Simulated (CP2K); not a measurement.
# Core excitations of water hexamer, part 2 of 2

Aim: the absorption lines of gas-phase water hexamer (O K edge), atom by atom, and how they depend on functional, basis and the core-level correction.

CP2K 2026.2; core excitations of water hexamer by linear-response TDDFT with core-valence separation.

So far. Step 2 (Relaxing the start structure): The optimisation converged. Bond lengths (Å): O–H 0.969 to 1.004.

**4. GW2X correction, O K edge**

Level of this step: core excitations by linear-response TDDFT with core-valence separation, all-electron GAPW, PBEh(45%), GW2X correction of the core level (CP2K).

Changed: GW2X switched on. The orbitals of the earlier run with this functional and basis are copied in, so most of the SCF is skipped.

File run.inp:

```
&GLOBAL
  PROJECT mol
  RUN_TYPE ENERGY
  PRINT_LEVEL LOW
  PREFERRED_DIAG_LIBRARY SCALAPACK
&END GLOBAL
&FORCE_EVAL
  &DFT
    BASIS_SET_FILE_NAME EMSL_BASIS_SETS
    POTENTIAL_FILE_NAME POTENTIAL
    AUTO_BASIS RI_XAS MEDIUM
    CHARGE 0
    &MGRID
      CUTOFF 300
      REL_CUTOFF 50
      NGRIDS 5
    &END MGRID
    &QS
      METHOD GAPW
    &END QS
    &POISSON
      PERIODIC NONE
      PSOLVER WAVELET
    &END POISSON
    &SCF
      SCF_GUESS RESTART
      EPS_SCF 1.0E-07
      MAX_SCF 60
    &END SCF
    &XC
      &XC_FUNCTIONAL
        &HYB_GGA_XC_PBEH
          _BETA 0.45
        &END HYB_GGA_XC_PBEH
      &END XC_FUNCTIONAL
      &HF
        FRACTION 0.45
        &MEMORY
          MAX_MEMORY 4800
        &END MEMORY
      &END HF
    &END XC
    &XAS_TDP
      &DONOR_STATES
        DEFINE_EXCITED BY_INDEX
        ATOM_LIST 1 2 3 4
        STATE_TYPES 1s 1s 1s 1s
        N_SEARCH 6
        LOCALIZE
      &END DONOR_STATES
      TAMM_DANCOFF T
      N_EXCITED 24
      GRID O 150 200
      &KERNEL
        RI_REGION 3
        &XC_FUNCTIONAL
          &HYB_GGA_XC_PBEH
            _BETA 0.45
          &END HYB_GGA_XC_PBEH
        &END XC_FUNCTIONAL
        &EXACT_EXCHANGE
          FRACTION 0.45
        &END EXACT_EXCHANGE
      &END KERNEL
      &GW2X
      &END GW2X
    &END XAS_TDP
    &LOCALIZE
    &END LOCALIZE
  &END DFT
  &SUBSYS
    &CELL
      ABC 15 15 15
      PERIODIC NONE
    &END CELL
    &TOPOLOGY
      &CENTER_COORDINATES
      &END CENTER_COORDINATES
    &END TOPOLOGY
    &COORD
      O     0.661891    0.963521    2.342792
      O    -1.872406   -1.842879   -0.177564
      O     2.278554    1.315842    0.182773
      O    -1.151394   -0.398414   -2.345173
      O     1.191738    0.954370   -2.254034
      O    -1.245616   -0.851684    2.254730
      H     0.325061    1.859775    2.498840
      H     1.249449    1.058334    1.534131
      H    -1.640251   -1.506975    0.736455
      H    -1.567384   -2.763788   -0.190642
      H     1.907279    1.188395   -0.736226
      H     3.081988    0.772870    0.205202
      H    -1.378729   -0.938063   -1.530704
      H    -1.921771    0.176978   -2.476450
      H     0.331002    0.444884   -2.313894
      H     1.541718    1.018961   -3.155151
      H    -1.284740   -1.277533    3.124224
      H    -0.506389   -0.174594    2.300691
    &END COORD
    &KIND O
      BASIS_SET aug-cc-pVDZ
      POTENTIAL ALL
    &END KIND
    &KIND H
      BASIS_SET aug-cc-pVDZ
      POTENTIAL ALL
    &END KIND
  &END SUBSYS
&END FORCE_EVAL
```

Command:

```bash
> OMP_NUM_THREADS=2 cp2k.psmp -i run.inp -o run.out
```

Numbers of over 12 decimals in the logs are rounded to 6 here.

The log of the run:

```text
 [... SCF ...]
 Total energy:                                              -458.237393
 [...]
  # Start of calculations for donor state of type 1s for atom   2 of kind O
    The following localized MO(s) have been associated with the donor state(s)
    based on the overlap with the components of a minimal STO basis:
                                             Spin   MO index     overlap(sum)
                                                1          3          0.99758
    The next best overlap for spin 1 is 0.00000 for MO with index    1
    Mulliken population analysis retricted to the associated MO(s) yields:
                                                  Spin  MO index     charge
                                                     1         3      0.998
    - GW2X correction for donor MO with spin  1 and MO index    3:
                             iteration                convergence (eV)
                                     1                       16.977901
                                     2                        3.700331
                                     3                        0.067753
                                     4                        0.000020
      Final GW2X shift for this donor MO (eV):   5.760106
    Calculations done:
    First singlet XAS excitation energy (eV):                535.699827
    Ionization potentials for XPS (GW2X):                    538.652658
  # Start of calculations for donor state of type 1s for atom   3 of kind O
    The following localized MO(s) have been associated with the donor state(s)
    based on the overlap with the components of a minimal STO basis:
                                             Spin   MO index     overlap(sum)
                                                1          2          0.99760
    The next best overlap for spin 1 is 0.00000 for MO with index    1
    Mulliken population analysis retricted to the associated MO(s) yields:
                                                  Spin  MO index     charge
                                                     1         2      0.998
    - GW2X correction for donor MO with spin  1 and MO index    2:
                             iteration                convergence (eV)
[...]
Final GW2X shift for this donor MO (eV):   5.767855
    Calculations done:
    First singlet XAS excitation energy (eV):                535.730346
    Ionization potentials for XPS (GW2X):                    538.700302
  # Computing the RI 3-center Exchange integrals for batch    2(/   2) of 2 atoms of kind: O
  # Start of calculations for donor state of type 1s for atom   1 of kind O
    The following localized MO(s) have been associated with the donor state(s)
    based on the overlap with the components of a minimal STO basis:
                                             Spin   MO index     overlap(sum)
                                                1          1          0.99754
    The next best overlap for spin 1 is 0.00000 for MO with index    1
    Mulliken population analysis retricted to the associated MO(s) yields:
                                                  Spin  MO index     charge
                                                     1         1      0.998
    - GW2X correction for donor MO with spin  1 and MO index    1:
                             iteration                convergence (eV)
[...]
Final GW2X shift for this donor MO (eV):   5.761337
    Calculations done:
    First singlet XAS excitation energy (eV):                535.832142
    Ionization potentials for XPS (GW2X):                    538.771432
  # Start of calculations for donor state of type 1s for atom   4 of kind O
    The following localized MO(s) have been associated with the donor state(s)
    based on the overlap with the components of a minimal STO basis:
                                             Spin   MO index     overlap(sum)
                                                1          5          0.99755
    The next best overlap for spin 1 is 0.00000 for MO with index    1
    Mulliken population analysis retricted to the associated MO(s) yields:
                                                  Spin  MO index     charge
                                                     1         5      0.998
    - GW2X correction for donor MO with spin  1 and MO index    5:
                             iteration                convergence (eV)
[...]
3                        0.067943
                                     4                        0.000020
      Final GW2X shift for this donor MO (eV):   5.749699
    Calculations done:
    First singlet XAS excitation energy (eV):                535.736719
    Ionization potentials for XPS (GW2X):                    538.627410
  !===========================================================================!
  !     End of TDDFPT driven X-rays absorption spectroscopy calculations      !
  !===========================================================================!
 ENERGY| Total FORCE_EVAL ( QS ) energy [hartree]           -456.271247
```

Elapsed: 51 s, on 2 threads of Arm Neoverse V1, shared host; peak memory 3.2 GiB; 94 s of CPU time.

The closing ENERGY line (-456.271 Ha) differs from the SCF total energy (-458.237 Ha); it is printed after the GW2X step and isn't used here.

Against PBEh(45%) in aug-cc-pVDZ, the leading lines move by +5.76 eV (O1, to 535.83), +5.76 eV (O2, to 535.70), +5.77 eV (O3, to 535.73) and +5.75 eV (O4, to 535.74).

```csv
atom,GW2X shift (eV),core ionisation energy (eV),leading line (eV),term value (eV)
O1,5.76,538.77,535.83,2.94
O2,5.76,538.65,535.70,2.95
O3,5.77,538.70,535.73,2.97
O4,5.75,538.63,535.74,2.89
```

**5. Another functional, O K edge**

Changed: functional from PBEh(45%) to PBE0.

File run.inp:

```
&GLOBAL
  PROJECT mol
  RUN_TYPE ENERGY
  PRINT_LEVEL LOW
  PREFERRED_DIAG_LIBRARY SCALAPACK
&END GLOBAL
&FORCE_EVAL
  &DFT
    BASIS_SET_FILE_NAME EMSL_BASIS_SETS
    POTENTIAL_FILE_NAME POTENTIAL
    AUTO_BASIS RI_XAS MEDIUM
    CHARGE 0
    &MGRID
      CUTOFF 300
      REL_CUTOFF 50
      NGRIDS 5
    &END MGRID
    &QS
      METHOD GAPW
    &END QS
    &POISSON
      PERIODIC NONE
      PSOLVER WAVELET
    &END POISSON
    &SCF
      SCF_GUESS ATOMIC
      EPS_SCF 1.0E-07
      MAX_SCF 60
    &END SCF
    &XC
      &XC_FUNCTIONAL
        &HYB_GGA_XC_PBEH
        &END HYB_GGA_XC_PBEH
      &END XC_FUNCTIONAL
      &HF
        FRACTION 0.25
        &MEMORY
          MAX_MEMORY 4800
        &END MEMORY
      &END HF
    &END XC
    &XAS_TDP
      &DONOR_STATES
        DEFINE_EXCITED BY_INDEX
        ATOM_LIST 1 2 3 4
        STATE_TYPES 1s 1s 1s 1s
        N_SEARCH 6
        LOCALIZE
      &END DONOR_STATES
      TAMM_DANCOFF T
      N_EXCITED 24
      GRID O 150 200
      &KERNEL
        RI_REGION 3
        &XC_FUNCTIONAL
          &HYB_GGA_XC_PBEH
          &END HYB_GGA_XC_PBEH
        &END XC_FUNCTIONAL
        &EXACT_EXCHANGE
          FRACTION 0.25
        &END EXACT_EXCHANGE
      &END KERNEL
    &END XAS_TDP
    &LOCALIZE
    &END LOCALIZE
  &END DFT
  &SUBSYS
    &CELL
      ABC 15 15 15
      PERIODIC NONE
    &END CELL
    &TOPOLOGY
      &CENTER_COORDINATES
      &END CENTER_COORDINATES
    &END TOPOLOGY
    &COORD
      O     0.661891    0.963521    2.342792
      O    -1.872406   -1.842879   -0.177564
      O     2.278554    1.315842    0.182773
      O    -1.151394   -0.398414   -2.345173
      O     1.191738    0.954370   -2.254034
      O    -1.245616   -0.851684    2.254730
      H     0.325061    1.859775    2.498840
      H     1.249449    1.058334    1.534131
      H    -1.640251   -1.506975    0.736455
      H    -1.567384   -2.763788   -0.190642
      H     1.907279    1.188395   -0.736226
      H     3.081988    0.772870    0.205202
      H    -1.378729   -0.938063   -1.530704
      H    -1.921771    0.176978   -2.476450
      H     0.331002    0.444884   -2.313894
      H     1.541718    1.018961   -3.155151
      H    -1.284740   -1.277533    3.124224
      H    -0.506389   -0.174594    2.300691
    &END COORD
    &KIND O
      BASIS_SET aug-cc-pVDZ
      POTENTIAL ALL
    &END KIND
    &KIND H
      BASIS_SET aug-cc-pVDZ
      POTENTIAL ALL
    &END KIND
  &END SUBSYS
&END FORCE_EVAL
```

The log of the run:

```text
 [... SCF ...]
 Total energy:                                              -458.230550
 [...]
  # Start of calculations for donor state of type 1s for atom   2 of kind O
    The following localized MO(s) have been associated with the donor state(s)
    based on the overlap with the components of a minimal STO basis:
                                             Spin   MO index     overlap(sum)
                                                1          3          0.99718
[...]
Mulliken population analysis retricted to the associated MO(s) yields:
                                                  Spin  MO index     charge
                                                     1         5      0.997
    Calculations done:
    First singlet XAS excitation energy (eV):                521.311495
  !===========================================================================!
  !     End of TDDFPT driven X-rays absorption spectroscopy calculations      !
  !===========================================================================!
 ENERGY| Total FORCE_EVAL ( QS ) energy [hartree]           -458.230550
```

Elapsed: 2.2 min, on 2 threads; peak memory 3 GiB; 3.9 min of CPU time.

Against PBEh(45%) in aug-cc-pVDZ, the leading lines move by -8.66 eV (O1, to 521.41), -8.64 eV (O2, to 521.30), -8.64 eV (O3, to 521.32) and -8.68 eV (O4, to 521.31); the strength of O1's goes from 0.0138 to 0.0044, so the two may not be the same state. The next line of O1 over the strength cut lies 0.83 eV higher, against 1.49.

**6. Another basis, O K edge**

Changed: basis from aug-cc-pVDZ to 6-31G*.

File run.inp:

```
&GLOBAL
  PROJECT mol
  RUN_TYPE ENERGY
  PRINT_LEVEL LOW
  PREFERRED_DIAG_LIBRARY SCALAPACK
&END GLOBAL
&FORCE_EVAL
  &DFT
    BASIS_SET_FILE_NAME EMSL_BASIS_SETS
    POTENTIAL_FILE_NAME POTENTIAL
    AUTO_BASIS RI_XAS MEDIUM
    CHARGE 0
    &MGRID
      CUTOFF 300
      REL_CUTOFF 50
      NGRIDS 5
    &END MGRID
    &QS
      METHOD GAPW
    &END QS
    &POISSON
      PERIODIC NONE
      PSOLVER WAVELET
    &END POISSON
    &SCF
      SCF_GUESS ATOMIC
      EPS_SCF 1.0E-07
      MAX_SCF 60
    &END SCF
    &XC
      &XC_FUNCTIONAL
        &HYB_GGA_XC_PBEH
          _BETA 0.45
        &END HYB_GGA_XC_PBEH
      &END XC_FUNCTIONAL
      &HF
        FRACTION 0.45
        &MEMORY
          MAX_MEMORY 4800
        &END MEMORY
      &END HF
    &END XC
    &XAS_TDP
      &DONOR_STATES
        DEFINE_EXCITED BY_INDEX
        ATOM_LIST 1 2 3 4
        STATE_TYPES 1s 1s 1s 1s
        N_SEARCH 6
        LOCALIZE
      &END DONOR_STATES
      TAMM_DANCOFF T
      N_EXCITED 24
      GRID O 150 200
      &KERNEL
        RI_REGION 3
        &XC_FUNCTIONAL
          &HYB_GGA_XC_PBEH
            _BETA 0.45
          &END HYB_GGA_XC_PBEH
        &END XC_FUNCTIONAL
        &EXACT_EXCHANGE
          FRACTION 0.45
        &END EXACT_EXCHANGE
      &END KERNEL
    &END XAS_TDP
    &LOCALIZE
    &END LOCALIZE
  &END DFT
  &SUBSYS
    &CELL
      ABC 15 15 15
      PERIODIC NONE
    &END CELL
    &TOPOLOGY
      &CENTER_COORDINATES
      &END CENTER_COORDINATES
    &END TOPOLOGY
    &COORD
      O     0.661891    0.963521    2.342792
      O    -1.872406   -1.842879   -0.177564
      O     2.278554    1.315842    0.182773
      O    -1.151394   -0.398414   -2.345173
      O     1.191738    0.954370   -2.254034
      O    -1.245616   -0.851684    2.254730
      H     0.325061    1.859775    2.498840
      H     1.249449    1.058334    1.534131
      H    -1.640251   -1.506975    0.736455
      H    -1.567384   -2.763788   -0.190642
      H     1.907279    1.188395   -0.736226
      H     3.081988    0.772870    0.205202
      H    -1.378729   -0.938063   -1.530704
      H    -1.921771    0.176978   -2.476450
      H     0.331002    0.444884   -2.313894
      H     1.541718    1.018961   -3.155151
      H    -1.284740   -1.277533    3.124224
      H    -0.506389   -0.174594    2.300691
    &END COORD
    &KIND O
      BASIS_SET 6-31G*
      POTENTIAL ALL
    &END KIND
    &KIND H
      BASIS_SET 6-31G*
      POTENTIAL ALL
    &END KIND
  &END SUBSYS
&END FORCE_EVAL
```

The log of the run:

```text
 [... SCF ...]
 Total energy:                                              -458.057955
 [...]
  # Start of calculations for donor state of type 1s for atom   2 of kind O
    The following localized MO(s) have been associated with the donor state(s)
    based on the overlap with the components of a minimal STO basis:
                                             Spin   MO index     overlap(sum)
                                                1          3          0.99899
[...]
Mulliken population analysis retricted to the associated MO(s) yields:
                                                  Spin  MO index     charge
                                                     1         4      0.999
    Calculations done:
    First singlet XAS excitation energy (eV):                530.552577
  !===========================================================================!
  !     End of TDDFPT driven X-rays absorption spectroscopy calculations      !
  !===========================================================================!
 ENERGY| Total FORCE_EVAL ( QS ) energy [hartree]           -458.057955
```

Run time: 55 s. Hardware: 2 threads; peak memory 1.8 GiB.

Against PBEh(45%) in aug-cc-pVDZ, the leading lines move by +0.56 eV (O1, to 530.63), +0.56 eV (O2, to 530.50), +0.56 eV (O3, to 530.52) and +0.56 eV (O4, to 530.55); the strength of O1's goes from 0.0138 to 0.0248. The next line of O1 over the strength cut lies 2.42 eV higher, against 1.49.

```csv
atom,energy (eV),states,"strength, one atom"
"O1 (bonded to 2 H, gives 1 H bond, takes 1)",530.63,1,0.0248
,533.05,1,0.0236
,533.80,1,0.0083
,534.61,1,0.0024
"O2 (bonded to 2 H, gives 1 H bond, takes 1)",530.50,1,0.0249
,533.01,1,0.0220
,533.68,1,0.0095
,534.43,1,0.0022
"O3 (bonded to 2 H, gives 1 H bond, takes 1)",530.52,1,0.0247
,532.99,1,0.0223
,533.67,1,0.0097
,534.51,1,0.0019
"O4 (bonded to 2 H, gives 1 H bond, takes 1)",530.55,1,0.0247
,532.98,1,0.0213
,533.59,1,0.0094
,534.46,1,0.0022
```

**7. The O K edge level by level**

```csv
level,exact exchange (%),O1 (eV),O2 (eV),O3 (eV),O4 (eV)
PBE0,25,521.41,521.30,521.32,521.31
PBEh(45%),45,530.07,529.94,529.96,529.99
PBEh(45%) + GW2X,45,535.83,535.70,535.73,535.74
```

Leading lines.

**8. Summary of results**

```json
{"O 1s ionisation energy, PBEh(45%) + GW2X": "O1 538.77, O2 538.65, O3 538.70 and O4 538.63 eV", "O K edge, leading lines, PBEh(45%) + GW2X": "O1 535.83 eV, O2 535.70 eV, O3 535.73 eV and O4 535.74 eV"}
```

**Reading.** At the O K edge the leading line of O1 moves from 521.4 eV (PBE0) to 530.1 eV (PBEh(45%)); with GW2X it lies at 535.8 eV (PBEh(45%)). At PBEh(45%) + GW2X the leading lines run from O2 (bonded to 2 H, gives 1 H bond, takes 1) to O1 (bonded to 2 H, gives 1 H bond, takes 1) over 0.13 eV. Lines are vertical, at one geometry, with no vibrational structure. GW2X ionisation energies and lines can be off by 1 to 2 eV either way, and a good line position may hide errors that cancel. These values hold no scalar relativity, about 0.4 eV for O 1s. Rydberg lines, and the discretised continuum above threshold, depend on the basis and the box. This is one low-energy arrangement of the cluster, relaxed without a dispersion correction; others exist.

[Banner, clock and machine lines of the logs are left out without a mark of their own.]

[Logs are printed without paths, hosts, clocks, repeated set-up lines and the standing remarks that a program may print on its own settings, such as how far it seeks lower states.]

[Hosts, paths, dates, database ids (printed as entryN), source tags and the programs' standing remarks are cut or masked in the printed files.]
